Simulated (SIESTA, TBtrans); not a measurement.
# Transport through 21 atomic layers of GaAs(001), As-terminated, between Pt(100) leads (relaxed at zero bias, lead layers held), part 3 of 4

Aim: how much does the transmission of 21 atomic layers of GaAs(001), As-terminated, between Pt(100) leads (relaxed at zero bias, lead layers held) hang on the level of theory, and what does each level cost? The current runs along the third cell vector; the first and last atoms are layers of the leads.

SIESTA 5.4.2 and TBtrans 5.4.2; PBE, numerical atomic orbitals (DZP), PseudoDojo norm-conserving files converted to PSML; other levels are named step by step (the session's first sound run).

So far. Step 3 (One principal layer of the lead): SIESTA lists orbital radii in bohr. The longest on the lead's atoms, 6.39 bohr, is 3.38 Å, so two such orbitals overlap up to 6.77 Å; the nearest atoms of layers two apart are 10.12 Å apart. The projectors of the pseudopotentials let the Hamiltonian reach a little farther than the overlap. Step 4 (Self-consistent junction, 0 V, case PBE, DZP, periodic): This run is periodic; the leads' self-energies come in only at the next step.

### Step 5. T(E) at 0 V, case PBE, DZP, periodic

This step: PBE, numerical atomic orbitals (DZP), PseudoDojo norm-conserving files converted to PSML; Hamiltonian of the periodic cell between leads' self-energies (TBtrans 5.4.2).

With the Hamiltonian fixed, the transmission follows on an energy grid along the real axis; no further self-consistency is needed.

The input, TBT.fdf:

```
TS.Voltage 0 eV
TBT.HS DEV.TSHS
%block TBT.k
  8 0 0 0.0
  0 8 0 0.0
  0 0 1 0.0
%endblock TBT.k
%block TBT.Contour.line
  from -1.02 eV to 1.02 eV
  delta 0.04 eV
  method mid-rule
%endblock TBT.Contour.line
TBT.T.Bulk true
TBT.DOS.Gf true
TBT.T.Eig 3
TBT.Elecs.Eta 0.0001 eV
%include DEV.fdf
```

Started as:

```sh
$ OMP_NUM_THREADS=1 mpirun -n 4 tbtrans TBT.fdf > periodic.tbt0.out
```

The log of the run:

```text
[set-up: chosen lines alone; mixer, timer, moment and ruler lines and repeats of a warning are left out throughout]
                           *  WELCOME TO TBtrans  *
reinit: Reading from file TBT.fdf
reinit: System Label: DEV
tbt: Number of transport k-points = 34
tbt: Electronic temperature (reference)             =  300.0000 K
tbt: No applied bias
tbt:           >> Electrodes <<
tbt: >> Left
tbt:   Chemical shift                               =    0.000000 eV
tbt:   Electronic temperature                       =  300.000000 K
tbt:   Electrode self-energy imaginary Eta          =  0.1000E-03 eV
tbt: >> Right
tbt:   Chemical shift                               =    0.000000 eV
tbt:   Electronic temperature                       =  300.000000 K
tbt:   Electrode self-energy imaginary Eta          =  0.1000E-03 eV
ts:              >> TBtrans contour <<
 Left principal cell is perfect!
 Right principal cell is perfect!
Region (31): [A]-device
  [ 9 -- 39 ]
  [ 1 -- 8 ]
  [ 9 -- 14 ]
  [ 40 -- 47 ]
  [ 33 -- 39 ]
Region (6): [TRI] device region
tbt: [memory] sum of electrode and sparse: 19.621 MB
tbt: Estimated file size of DEV.TBT.nc: 5.817 MB
[...]
Currents (ensure entire Fermi function window):
Left -> Right, V [V] / I [A]:  0.00000     V /  0.00000     A
Left -> Right, V [V] / P [W]:  0.00000     V /  0.00000     W
```

The job ended after 3 min (4 MPI ranks of Arm Neoverse V1, shared host; peak memory 0.27 GiB).

This step gave:

- transmission at the Fermi level: 0.006069
- open channels of the lead: 4.058
- conductance: 0.006016 G₀
- conductance per area: 2.96e12 S/m²

One spin. The transmission by energy, zero at the Fermi level:

```
energy (eV)  transmission
     -1.000        0.0879
     -0.960         0.114
     -0.920        0.0482
     -0.800        0.0171
     -0.720        0.0162
     -0.640        0.0424
     -0.600        0.0140
     -0.520       0.00844
     -0.440       0.00730
     -0.320       0.00623
     -0.240       0.00580
     -0.160       0.00560
     -0.040       0.00594
      0.000       0.00607
      0.040       0.00592
      0.160       0.00784
      0.240        0.0109
      0.320        0.0169
      0.440        0.0403
      0.520        0.0578
      0.600        0.0815
      0.720         0.132
      0.800         0.159
      0.840         0.161
      0.920         0.146
      1.000         0.181
```

At the mean Fermi level; k in fractions of b1, b2. Transmission by k:

```
    k1     k2   weight         t
-0.375      0  0.03125  0.003357
 -0.25      0  0.03125  0.002387
-0.125      0  0.03125  0.005705
     0      0  0.01562    0.3263
   0.5      0  0.01562  0.004955
-0.375  0.125  0.03125   1.30e-5
 -0.25  0.125  0.03125   4.63e-5
-0.125  0.125  0.03125  0.001857
     0  0.125  0.03125  0.005271
 0.125  0.125  0.03125  0.001857
  0.25  0.125  0.03125   4.63e-5
 0.375  0.125  0.03125   1.30e-5
   0.5  0.125  0.03125   6.13e-6
-0.375   0.25  0.03125   3.84e-8
 -0.25   0.25  0.03125   4.09e-6
-0.125   0.25  0.03125   4.80e-5
     0   0.25  0.03125  0.002292
 0.125   0.25  0.03125   4.80e-5
  0.25   0.25  0.03125   4.09e-6
 0.375   0.25  0.03125   3.84e-8
   0.5   0.25  0.03125   1.90e-8
-0.375  0.375  0.03125   4.07e-6
 -0.25  0.375  0.03125   3.71e-8
-0.125  0.375  0.03125   1.30e-5
     0  0.375  0.03125   0.00321
 0.125  0.375  0.03125   1.30e-5
  0.25  0.375  0.03125   3.71e-8
 0.375  0.375  0.03125   4.07e-6
   0.5  0.375  0.03125   1.06e-8
-0.375    0.5  0.03125  2.54e-10
 -0.25    0.5  0.03125   2.11e-8
-0.125    0.5  0.03125   6.36e-6
     0    0.5  0.01562  0.004756
   0.5    0.5  0.01562  5.72e-11
```

Mulliken DOS an atom, one spin over height of the atomic layer and energy from the Fermi level.

Values in states/eV, 12 rows by 16 columns, each cell a mean:
```
0.19 0.18 0.11 0.07 0.06 0.06 0.05 0.06 0.06 0.06 0.06 0.06 0.08 0.16 0.19 0.19
0.18 0.13 0.08 0.05 0.04 0.03 0.03 0.03 0.03 0.03 0.03 0.04 0.06 0.11 0.16 0.18
0.19 0.14 0.08 0.04 0.03 0.02 0.02 0.02 0.02 0.02 0.02 0.04 0.06 0.11 0.17 0.16
0.31 0.24 0.11 0.05 0.03 0.02 0.01 0.01 0.01 0.02 0.02 0.04 0.07 0.18 0.29 0.24
0.42 0.19 0.08 0.03 0.01 0.01 0.00 0.00 0.00 0.01 0.01 0.02 0.05 0.13 0.34 0.56
0.58 0.18 0.08 0.03 0.02 0.01 0.00 0.00 0.00 0.01 0.01 0.03 0.06 0.12 0.42 0.79
0.75 0.20 0.09 0.03 0.02 0.01 0.00 0.00 0.00 0.01 0.01 0.03 0.06 0.12 0.49 1.04
0.93 0.27 0.13 0.04 0.02 0.01 0.00 0.00 0.00 0.00 0.01 0.03 0.08 0.16 0.65 1.09
0.83 0.23 0.10 0.03 0.01 0.01 0.00 0.00 0.00 0.00 0.01 0.02 0.07 0.13 0.57 0.79
0.70 0.22 0.10 0.04 0.03 0.03 0.04 0.04 0.03 0.03 0.03 0.03 0.07 0.13 0.53 0.66
0.65 0.21 0.08 0.03 0.02 0.02 0.02 0.02 0.02 0.02 0.02 0.02 0.05 0.11 0.50 0.63
0.61 0.22 0.09 0.06 0.06 0.06 0.04 0.02 0.03 0.04 0.06 0.06 0.07 0.11 0.49 0.54
```
Columns: height of the atomic layer (Å) from 8.93 to 47.7 (not evenly spaced); rows upwards: energy from the Fermi level (eV) from -1 to 1.

One spin. The open channels of the lead by energy, zero at the Fermi level:

```
energy (eV)  open channels of the lead
     -1.000                       4.00
     -0.960                       3.87
     -0.880                       3.87
     -0.840                       3.81
     -0.800                       3.62
     -0.720                       4.18
     -0.680                       3.93
     -0.640                       4.18
     -0.560                       4.06
     -0.520                       4.06
     -0.440                       4.49
     -0.400                       4.75
     -0.360                       4.81
     -0.280                       4.93
     -0.240                       5.18
     -0.200                       5.18
     -0.120                       5.12
     -0.080                       4.99
     -0.040                       4.80
      0.000                       4.06
      0.040                       4.01
      0.080                       3.32
      0.120                       3.17
      0.200                       2.20
      0.240                       2.20
      0.280                       2.14
      0.360                       2.14
      0.400                       2.14
      0.440                       1.94
      0.520                       1.64
      0.560                       1.64
      0.640                       1.64
      0.680                       1.64
      0.720                       1.64
      0.800                       1.76
      0.840                       1.76
      0.880                       1.89
      0.960                       1.76
      1.000                       1.77
```

One spin; device region. The density of states, device by energy, zero at the Fermi level; read off at these points:

energy (eV), density of states, device (states/eV) and a bar from the least value:
```
   -1.000        7.6 ###################
   -0.960        7.3 ##################
   -0.880        6.3 ##############
   -0.840        6.0 #############
   -0.800        6.6 ###############
   -0.720        7.5 ###################
   -0.680        7.6 ###################
   -0.640        8.5 ######################
   -0.560        7.2 #################
   -0.520        7.0 #################
   -0.440        9.3 #########################
   -0.400        8.2 #####################
   -0.360        8.7 #######################
   -0.280       10.5 ##############################
   -0.240       10.1 ############################
   -0.200       10.2 #############################
   -0.120        8.8 #######################
   -0.080        8.4 ######################
   -0.040        8.0 ####################
    0.000        8.1 #####################
    0.040        8.3 ######################
    0.080        6.2 ##############
    0.120        6.3 ##############
    0.200        7.6 ###################
    0.240        5.0 #########
    0.280        4.6 #######
    0.360        4.2 ######
    0.400        5.8 ############
    0.440        3.8 #####
    0.520        2.9 #
    0.560        2.9 #
    0.640        2.7 
    0.680        2.6 
    0.720        2.6 
    0.800        3.2 ##
    0.840        3.4 ###
    0.880        4.7 ########
    0.960        2.9 #
    1.000        4.0 #####
```

Eigenchannel transmission against energy, zero at the Fermi level:

```
energy (eV)  channel 1  channel 2  channel 3
     -1.000     0.0560     0.0237    0.00816
     -0.960     0.0793     0.0190     0.0156
     -0.880     0.0202    0.00321    0.00231
     -0.840     0.0163    0.00199    0.00132
     -0.800     0.0147    0.00147     9.2e-4
     -0.720     0.0144    0.00113     7.4e-4
     -0.680     0.0216    0.00148    0.00114
     -0.640     0.0294    0.00675     0.0063
     -0.560    0.00887     2.6e-4     2.2e-4
     -0.520    0.00829     9.4e-5     5.9e-5
     -0.440    0.00725     3.8e-5     1.1e-5
     -0.400    0.00686     3.3e-5     5.7e-6
     -0.360    0.00649     3.0e-5     3.3e-6
     -0.280    0.00601     2.9e-5     1.3e-6
     -0.240    0.00577     3.2e-5     8.8e-7
     -0.200    0.00575     4.1e-5     6.1e-7
     -0.120    0.00560     5.0e-5     3.3e-7
     -0.080    0.00568     6.3e-5     2.5e-7
     -0.040    0.00585     9.0e-5     2.0e-7
      0.000    0.00595     1.2e-4     1.6e-7
      0.040    0.00577     1.4e-4     1.5e-7
      0.080    0.00612     1.9e-4     1.3e-7
      0.120    0.00670     2.5e-4     1.0e-7
      0.200    0.00866     4.0e-4     8.6e-8
      0.240     0.0104     5.1e-4     7.8e-8
      0.280     0.0127     6.7e-4     7.5e-8
      0.360     0.0208    0.00119     7.7e-8
      0.400     0.0301    0.00163     7.9e-8
      0.440     0.0380    0.00230     7.0e-8
      0.520     0.0527    0.00511     1.1e-7
      0.560     0.0597    0.00819     1.4e-7
      0.640     0.0740     0.0239     2.5e-7
      0.680     0.0821     0.0344     3.3e-7
      0.720     0.0892     0.0427     4.4e-7
      0.800     0.0979     0.0614     7.7e-7
      0.840     0.0970     0.0641     8.8e-7
      0.880     0.0948     0.0588     8.3e-7
      0.960     0.0961     0.0468     7.3e-7
      1.000      0.134     0.0473     9.9e-7
```

The conductance is 0.00602 G0. The largest eigenchannels at the Fermi level pass 0.0060 and 1.2e-4 (means over the transverse mesh). A single transverse k-point gives 84 % of T at the Fermi level, so the value hangs on the mesh. By hand: With G0 = 2e²/h = 77.48 µS, G = 0.00602 × 77.48 µS = 0.466 µS, a resistance of 2.15 MΩ a cell. Per area that is a resistance of 0.338 Ω µm². The largest transmission lies at normal incidence, 0.33.

### Step 6. Self-consistent junction, 0 V, case basis SZP

This step: PBE, numerical atomic orbitals (SZP), PseudoDojo norm-conserving files converted to PSML; periodic run of the junction (SIESTA 5.4.2).

Changed here: basis SZP. A smaller basis is cheaper as a rule and a larger one more complete; the conductance shows what that is worth. The electrode was run again at this level first.

The input, DEV.fdf:

```
SystemLabel DEV
NumberOfAtoms 47
NumberOfSpecies 3
%block ChemicalSpeciesLabel
  1 78 Pt
  2 33 As
  3 31 Ga
%endblock ChemicalSpeciesLabel
LatticeConstant 1.0 Ang
%block LatticeVectors
  3.970000 0.000000 0.000000
  0.000000 3.970000 0.000000
  0.000000 0.000000 56.630683
%endblock LatticeVectors
AtomicCoordinatesFormat Ang
%block AtomicCoordinatesAndAtomicSpecies
  0.000000 0.000000 0.992500 1
  1.985000 1.985000 0.992500 1
  1.985000 0.000000 2.977500 1
  0.000000 1.985000 2.977500 1
  0.000000 0.000000 4.962500 1
  1.985000 1.985000 4.962500 1
  1.985000 0.000000 6.947500 1
  0.000000 1.985000 6.947500 1
  0.000000 -0.000000 8.955355 1
  1.985000 1.985000 8.905788 1
  1.985000 0.000000 10.854456 1
  -0.000000 1.985000 11.005508 1
  -0.000000 0.000000 12.556628 2
  1.985000 -0.000000 14.162296 3
  1.985000 1.985000 15.596073 2
  -0.000000 1.985000 17.068723 3
  0.000000 0.000000 18.517086 2
  1.985000 0.000000 19.988862 3
  1.985000 1.985000 21.451814 2
  0.000000 1.985000 22.922621 3
  -0.000000 -0.000000 24.389933 2
  1.985000 0.000000 25.856895 3
  1.985000 1.985000 27.323200 2
  0.000000 1.985000 28.789258 3
  -0.000000 -0.000000 30.256055 2
  1.985000 -0.000000 31.723092 3
  1.985000 1.985000 33.193306 2
  -0.000000 1.985000 34.656442 3
  -0.000000 -0.000000 36.128017 2
  1.985000 0.000000 37.576933 3
  1.985000 1.985000 39.049664 2
  0.000000 1.985000 40.483505 3
  -0.000000 -0.000000 42.089459 2
  1.985000 0.000000 43.642517 1
  0.000000 1.985000 43.793696 1
  0.000000 0.000000 45.695962 1
  1.985000 1.985000 45.746693 1
  1.985000 0.000000 47.715934 1
  -0.000000 1.985000 47.698203 1
  0.000000 0.000000 49.683183 1
  1.985000 1.985000 49.683183 1
  1.985000 0.000000 51.668183 1
  0.000000 1.985000 51.668183 1
  0.000000 0.000000 53.653183 1
  1.985000 1.985000 53.653183 1
  1.985000 0.000000 55.638183 1
  0.000000 1.985000 55.638183 1
%endblock AtomicCoordinatesAndAtomicSpecies
XC.Functional GGA
XC.Authors PBE
PAO.BasisSize SZP
PAO.EnergyShift 0.01 Ry
PAO.SplitNorm 0.15
Mesh.Cutoff 300 Ry
ElectronicTemperature 300 K
Spin non-polarized
MaxSCFIterations 200
SCF.MustConverge true
SCF.DM.Tolerance 0.0001
SCF.H.Tolerance 0.001 eV
SCF.Mixer.Method Pulay
SCF.Mixer.Weight 0.05
SCF.Mixer.History 10
WriteMullikenPop 1
%block kgrid.MonkhorstPack
  6 0 0 0.0
  0 6 0 0.0
  0 0 2 0.0
%endblock kgrid.MonkhorstPack
%block TS.Elecs
  Left
  Right
%endblock TS.Elecs
%block TS.Elec.Left
  HS ELEC.TSHS
  DM-init bulk
  chemical-potential Left
  semi-inf-direction -A3
  electrode-position 1
  bulk true
  Eta 0.0001 eV
  Out-of-core true
  tbt.Out-of-core false
%endblock TS.Elec.Left
%block TS.Elec.Right
  HS ELEC.TSHS
  DM-init bulk
  chemical-potential Right
  semi-inf-direction +A3
  electrode-position end -1
  bulk true
  Eta 0.0001 eV
  Out-of-core true
  tbt.Out-of-core false
%endblock TS.Elec.Right
%block TS.ChemPots
  Left
  Right
%endblock TS.ChemPots
%block TS.ChemPot.Left
  mu V/2
  contour.eq
    begin
      C-Left
      T-Left
    end
%endblock TS.ChemPot.Left
%block TS.Contour.C-Left
  part circle
  from -120.0 eV + V/2 to -10 kT + V/2
  points 40
  method g-legendre
%endblock TS.Contour.C-Left
%block TS.Contour.T-Left
  part tail
  from prev to inf
  points 10
  method g-fermi
%endblock TS.Contour.T-Left
%block TS.ChemPot.Right
  mu -V/2
  contour.eq
    begin
      C-Right
      T-Right
    end
%endblock TS.ChemPot.Right
%block TS.Contour.C-Right
  part circle
  from -120.0 eV - V/2 to -10 kT - V/2
  points 40
  method g-legendre
%endblock TS.Contour.C-Right
%block TS.Contour.T-Right
  part tail
  from prev to inf
  points 10
  method g-fermi
%endblock TS.Contour.T-Right
TS.Elecs.Neglect.Principal true
TS.Contours.Eq.Pole 2.5 eV
%block TS.Contours.nEq
  neq
%endblock TS.Contours.nEq
%block TS.Contour.nEq.neq
  part line
  from -|V|/2 - 5 kT to |V|/2 + 5 kT
  delta 0.02 eV
  method mid-rule
%endblock TS.Contour.nEq.neq
Diag.ParallelOverK true
SaveElectrostaticPotential true
DM.UseSaveDM true
SolutionMethod diagon
TS.HS.Save true
```

Started as:

```sh
$ OMP_NUM_THREADS=1 mpirun -n 4 siesta DEV.fdf > szp.scf0.out
```

The log of the run:

```text
[...]
initatomlists: Number of atoms, orbitals, and projectors:     47   632  1210
siesta: k-grid: Number of k-points = 46
Attempting to read DM from file... Failed...
InitMesh: MESH = 48 x 48 x 600 = 1382400
[...]
iscf     Eharris(eV)        E_KS(eV)     FreeEng(eV)     dDmax    Ef(eV) dHmax(eV)
[...]
scf:   46  -144895.519619  -144895.519619  -144895.673646  0.000005 -2.911233  0.001006
   scf:   47  -144895.519619  -144895.519619  -144895.673646  0.000006 -2.911238  0.001251
   scf:   48  -144895.519618  -144895.519619  -144895.673646  0.000014 -2.911193  0.002246
   scf:   49  -144895.519619  -144895.519619  -144895.673646  0.000009 -2.911183  0.000632
[...]
SCF Convergence by DM+H criterion
max |DM_out - DM_in|         :     0.0000090241
max |H_out - H_in|      (eV) :     0.0006321145
SCF cycle converged after 49 iterations
siesta:         Total = -144895.519619
siesta:         Fermi =      -2.911183
Job completed
```

Elapsed: 12 min, on 4 MPI ranks; peak memory 1.7 GiB.

This step gave:

| Property | Result |
| --- | --- |
| free energy | -144895.6736 eV |
| Fermi energy | -2.911 eV |
| orbitals | 632 |
| lead step | 0.002752 eV |

Counted from each run's Fermi level, the end layer's on-site energies lie 0.0028 eV from those of the bulk electrode, a small step on average. The largest force on an atom between the electrode layers is 0.31 eV/Å.

(Part 3 of 4 ends here.)

[Logs are printed without paths, hosts, clocks, repeated set-up lines and the standing remarks that a program may print on its own settings, such as how far it seeks lower states.]

[Hosts, paths, dates, database ids (printed as entryN), source tags and the programs' standing remarks are cut or masked in the printed files.]

[The hand estimate by Mott's formula is printed only where it lies within 25 % of the full integral.]
